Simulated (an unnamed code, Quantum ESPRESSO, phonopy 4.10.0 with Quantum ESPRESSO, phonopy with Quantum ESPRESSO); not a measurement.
Entries from a set of simulations; values are calculated unless marked as measured.

```xyz
5
Lattice="5.370 0.000 0.000 0.000 5.370 0.000 0.000 0.000 5.370" Properties=species:S:1:pos:R:3 pbc="T T T" subject="YBiS3 (Pm-3m): converging finite-displacement phonons" method="DFT LDA, scalar-relativistic, plane waves, PseudoDojo norm-conserving pseudopotentials (and 1 further level or step)" program="unnamed code, Quantum ESPRESSO 7.5 and phonopy 4.10.0 with Quantum ESPRESSO 7.5" settings_of_one_run="X LDA, P PseudoDojo norm-conserving, cutoff 25 Ry, smearing width 0.00735 Ry, 8×8×8 k-mesh, 1×1×1 supercell, displacement 0.02 Å, n displaced cells 3" notes="The structure was built from a prototype and need not be the compound’s stable phase. Every level has imaginary modes at the zone centre, so this structure is a saddle point. These are harmonic frequencies in the cell as listed, which was not relaxed: anharmonic shifts and linewidths are left out, and soft modes can hang on that cell. Spin-orbit coupling is left out, which can matter for the heavy elements here. In a metal the frequencies hang on the k mesh and the smearing, most of all near Kohn anomalies." highest_and_lowest_optical_mode_quantum_espresso_lda_pseudodojo_25="286 and -155 cm⁻¹" highest_and_lowest_optical_mode_quantum_espresso_lda_pseudodojo_37="287 and -143 cm⁻¹" highest_and_lowest_optical_mode_quantum_espresso_lda_pseudodojo_50="289 and -143 cm⁻¹" highest_and_lowest_optical_mode_quantum_espresso_lda_pseudodojo_62="289 and -143 cm⁻¹" highest_optical_zone_centre_mode_no_lo_to_term_first_level="286.3 cm⁻¹"
Bi    0.000    0.000    0.000
Y     2.685    2.685    2.685
S     2.685    2.685    0.000
S     2.685    0.000    2.685
S     0.000    2.685    2.685
```

Measured cost (LDA, YBiS3, 5 atoms), on 4 threads of Arm Neoverse V1, shared host:

| program | run | k-mesh | cutoff | supercell | runs | wall time |
| --- | --- | --- | --- | --- | --- | --- |
| unnamed code | SCF | 4×4×4 | 420 eV | – | 1 | 0.98 s |

[Host names and launcher messages were left out of these logs when they were recorded.]

[Logs are printed without paths, hosts, clocks, repeated set-up lines and the standing remarks that a program may print on its own settings, such as how far it seeks lower states.]

[Hosts, paths, dates, database ids (printed as entryN), source tags and the programs' standing remarks are cut or masked in the printed files.]
